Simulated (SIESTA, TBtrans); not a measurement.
# Green-function transport: 2 layers of ZrN(001) between Ta(100) leads (relaxed at zero bias, lead layers held), first of a series, part 4 of 4

Aim: the trend of the conductance over a series that starts from 2 layers of ZrN(001) between Ta(100) leads (relaxed at zero bias, lead layers held). The current runs along the third cell vector; the first and last atoms are layers of the leads.

SIESTA 5.4.2 and TBtrans 5.4.2; PBE, numerical atomic orbitals (DZP), PseudoDojo norm-conserving files converted to PSML; Green functions with half-infinite leads (the session's first sound run).

So far, conductance (G₀): step 5 (T(E) at 0 V, 16 atoms, case layers 2) 0.457; step 7 (19 atoms, case layers 3) 0.425; step 8 (20 atoms, case layers 4) 0.292; step 9 (23 atoms, case layers 5) 0.269; step 10 (24 atoms, case layers 6) 0.255.

### Step 11. T(E) at 0 V, 27 atoms, case layers 7

Level of this step: PBE, numerical atomic orbitals (DZP), PseudoDojo norm-conserving files converted to PSML; Hamiltonian of the periodic cell between leads' self-energies (TBtrans).

System of this step: 7 layers of ZrN(001) between Ta(100) leads as built, then relaxed. The cell holds 27 atoms: 13 Ta, 7 N and 7 Zr. Cell: a = 3.320 Å, b = 3.320 Å, c = 37.760 Å, α = 90.0°, β = 90.0°, γ = 90.0°. Regions: left electrode layer, 4 atoms (4 Ta); scattering region, 19 atoms (5 Ta, 7 N and 7 Zr); right electrode layer, 4 atoms (4 Ta). The structure's axis is c.

Changed here: layers 7. The self-consistent run for this step, of the same form as before, is left out; it ended after 36 cycles.

Contents of TBT.fdf:

```
TS.Voltage 0 eV
TBT.HS DEV.TSHS
%block TBT.k
  16 0 0 0.0
  0 16 0 0.0
  0 0 1 0.0
%endblock TBT.k
%block TBT.Contour.line
  from -1.02 eV to 1.02 eV
  delta 0.04 eV
  method mid-rule
%endblock TBT.Contour.line
TBT.T.Bulk true
TBT.DOS.Gf true
TBT.T.Eig 0
TBT.Elecs.Eta 0.0001 eV
%include DEV.fdf
```

The run is started by

```sh
$ OMP_NUM_THREADS=1 mpirun -n 8 tbtrans TBT.fdf > s5.tbt0.out
```

The log of the run:

```text
[set-up: chosen lines alone; mixer, timer, moment and ruler lines and repeats of a warning are left out throughout]
                           *  WELCOME TO TBtrans  *
reinit: Reading from file TBT.fdf
reinit: System Label: DEV
tbt: Number of transport k-points = 130
tbt: Electronic temperature (reference)             =  300.0000 K
tbt: No applied bias
tbt:           >> Electrodes <<
tbt: >> Left
tbt:   Chemical shift                               =    0.000000 eV
tbt:   Electronic temperature                       =  300.000000 K
[...]
tbt:   Chemical shift                               =    0.000000 eV
tbt:   Electronic temperature                       =  300.000000 K
tbt:   Electrode self-energy imaginary Eta          =  0.1000E-03 eV
ts:              >> TBtrans contour <<
 Left principal cell is perfect!
 Right principal cell is perfect!
Region (19): [A]-device
  [ 5 -- 23 ]
  [ 1 -- 4 ]
  [ 24 -- 27 ]
  [ 20 -- 23 ]
Region (4): [TRI] device region
tbt: [memory] sum of electrode and sparse: 14.712 MB
tbt: Estimated file size of DEV.TBT.nc: 11.998 MB
[...]
Currents (ensure entire Fermi function window):
Left -> Right, V [V] / I [A]:  0.00000     V /  0.00000     A
Left -> Right, V [V] / P [W]:  0.00000     V /  0.00000     W
```

The job ended after 1.7 min (8 MPI ranks of Arm Neoverse N1, shared host; peak memory 0.43 GiB).

One spin. Transmission against energy, zero at the Fermi level:

```
energy (eV)  transmission
     -1.000         0.401
     -0.960         0.382
     -0.880         0.352
     -0.840         0.359
     -0.800         0.368
     -0.720         0.369
     -0.680         0.362
     -0.640         0.366
     -0.560         0.365
     -0.520         0.366
     -0.440         0.351
     -0.400         0.318
     -0.360         0.352
     -0.320         0.368
     -0.280         0.323
     -0.240         0.275
     -0.200         0.285
     -0.120         0.341
     -0.080         0.329
     -0.040         0.306
      0.000         0.252
      0.040         0.288
      0.080         0.268
      0.120         0.247
      0.200         0.264
      0.240         0.249
      0.280         0.263
      0.360         0.294
      0.400         0.325
      0.440         0.257
      0.520         0.254
      0.560         0.284
      0.640         0.150
      0.680         0.116
      0.720        0.0781
      0.800         0.104
      0.840        0.0586
      0.880        0.0522
      0.960        0.0589
      1.000        0.0807
```

The conductance is 0.281 G0, 0.61 times that of the case layers 2. That is a thermal mean; T at the Fermi level itself gives 0.252 G0, and T(E) is not smooth near it. The layers next to the electrodes carry up to 7.7 times the density of states of their neighbours, as a mean over the energy window, which a clean join to the bulk electrodes would not give, so these densities of states aren't the junction's own. In two junctions of this kind that were run again with their own Hamiltonian in the electrode layers, the excess vanished and the conductance moved by 4 and 5 % (one of them with a smaller broadening too); single k-points can move more. Per area that is a resistance of 0.00507 Ω µm², or 4.51 fΩ m² once the contact resistance of the lead's 2.557 channels (thermal mean) is taken off.

### Step 12. The series together

Results by setting:

```
    case  conductance (G₀)
layers 2            0.4568
layers 3            0.4255
layers 4            0.2920
layers 5            0.2692
layers 6            0.2548
layers 7            0.2805
```

The runs together. The transmission by energy, zero at the Fermi level:

```
energy (eV)  layers 2  layers 3  layers 4  layers 5  layers 6  layers 7
     -1.000     0.403     0.397     0.363     0.349     0.340     0.401
     -0.880     0.466     0.484     0.446     0.335     0.432     0.352
     -0.840     0.449     0.498     0.419     0.339     0.440     0.359
     -0.720     0.444     0.571     0.429     0.325     0.458     0.369
     -0.560     0.391     0.576     0.426     0.386     0.501     0.365
     -0.440     0.477     0.635     0.470     0.313     0.432     0.351
     -0.280     0.583     0.644     0.433     0.305     0.375     0.323
     -0.240     0.599     0.593     0.403     0.285     0.383     0.275
     -0.160     0.554     0.533     0.381     0.278     0.316     0.301
      0.000     0.429     0.410     0.284     0.262     0.250     0.252
      0.160     0.432     0.325     0.248     0.250     0.203     0.245
      0.280     0.429     0.308     0.202     0.290     0.179     0.263
      0.440     0.349     0.196     0.178     0.261     0.175     0.257
      0.560     0.309     0.144     0.122     0.144     0.157     0.284
      0.720     0.159    0.0529    0.0576    0.0611    0.0571    0.0781
      0.840     0.168    0.0793    0.0785    0.0734    0.0300    0.0586
      1.000     0.256    0.0889     0.122    0.0717    0.0832    0.0807
```

### Step 13. The series

This step: conductance over a series of junctions (SIESTA post-processed).

The members are gathered to read the trend.

The conductance by layers:

```
layers  conductance (G0 = 2e²/h, a cell)
  2.00                             0.457
  3.00                             0.425
  4.00                             0.292
  5.00                             0.269
  6.00                             0.255
  7.00                             0.281
```

### Step 14. What came out

- conductance, layers 2: 0.457 G₀
- conductance, layers 7: 0.281 G₀
- largest force component left on a free atom in the relaxation shown, at its settings: 0.0813 eV/Å

What this shows: The conductance goes from 0.457 to 0.281 G0 as the number of layers goes from 2 to 7, not monotonically: its largest value, 0.457 G0, lies at 2 and its least, 0.255 G0, at 6. In the case layers 2 the junction passes 18 % of what the lead's channels allow. In the case layers 3 T(E) doesn't run one way near the Fermi level; it lies from 0.36 to 0.49 within 0.08 eV. The transverse mesh and the energy step were not refined, so the conductance is not shown to be converged. The join to the bulk electrodes is poor in 4 of the transmission runs shown, as the density of states beside them shows, so differences of a few per cent between cases aren't significant. The film is strained to the lead's lattice, with one termination and registry. Spin-orbit coupling is left out. Of the session's 28 records, 17 are not shown: repeated electrode runs and relaxations, cycles of the same form as earlier ones, some side tests of settings, or summaries that rest on unsound runs.

[Logs are printed without paths, hosts, clocks, repeated set-up lines and the standing remarks that a program may print on its own settings, such as how far it seeks lower states.]

[Hosts, paths, dates, database ids (printed as entryN), source tags and the programs' standing remarks are cut or masked in the printed files.]

[The hand estimate by Mott's formula is printed only where it lies within 25 % of the full integral.]
